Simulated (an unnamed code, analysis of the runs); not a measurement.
# Calculated records

```json
{"subject": "From contact to tunnelling in a linear V chain", "lattice_ang": [[7.5, 0.0, 0.0], [0.0, 7.5, 0.0], [0.0, 0.0, 30.2559]], "atoms": [["V", 0.5, 0.5, 0.0], ["V", 0.5, 0.5, 0.0839], ["V", 0.5, 0.5, 0.1678], ["V", 0.5, 0.5, 0.2517], ["V", 0.5, 0.5, 0.3355], ["V", 0.5, 0.5, 0.4194], ["V", 0.5, 0.5, 0.4967], ["V", 0.5, 0.5, 0.5806], ["V", 0.5, 0.5, 0.6645], ["V", 0.5, 0.5, 0.7483], ["V", 0.5, 0.5, 0.8322], ["V", 0.5, 0.5, 0.9161]], "method": "DFT LDA, plane waves, PAW; transmission of a junction in a chain (and 4 further levels or steps)", "program": "unnamed code and analysis of the runs above", "settings_of_one_run": "stretch of the bond -0.2 Å, cutoff 420 eV, 1×1×4 k-mesh, smearing width 0.05 eV, collinear spin, starting moments 2.9 2.9 2.9 2.9 2.9 2.9 2.9 2.9 2.9 2.9 2.9 2.9 μB", "cost": "12 runs, 18 min in all on 4 threads of Intel Xeon at 2.60GHz (Ice Lake), shared host (the runs of this entry)", "notes": "In doubt: warnings of the run leave room for a lower electronic state (unnamed code, analysis of the runs), so energies may not be the lowest and differences between runs may mislead. The run is spin-polarised, with a total moment of 48.45 μB a cell (absolute 48.45). The program’s warnings: other magnetic order and stability check not made. No search over magnetic orders was made; another may lie lower. For the perfect chain only parallel moments were started; its antiparallel and spiral orders were not tested. The lead’s cell of one atom keeps the chain straight and evenly spaced; a zigzag or dimerised form may lie lower.", "results": {"conductance_bond_stretched_by_minus_0p2_a": "3.38 G₀", "conductance_bond_stretched_by_0p3_a": "3.22 G₀", "conductance_bond_stretched_by_0p7_a": "2.27 G₀", "conductance_bond_stretched_by_1p2_a": "1.30 G₀", "conductance_bond_stretched_by_1p8_a": "0.724 G₀", "conductance_bond_stretched_by_2p5_a": "0.315 G₀", "conductance_bond_stretched_by_3p3_a": "0.0933 G₀", "conductance_bond_stretched_by_4p2_a": "0.0196 G₀", "mean_slope_of_ln_g_over_the_4_widest_gaps": "1.51 per Å, one decade in 1.52 Å"}}
```

[Logs are printed without paths, hosts, clocks, repeated set-up lines and the standing remarks that a program may print on its own settings, such as how far it seeks lower states.]

[Hosts, paths, dates, database ids (printed as entryN), source tags and the programs' standing remarks are cut or masked in the printed files.]
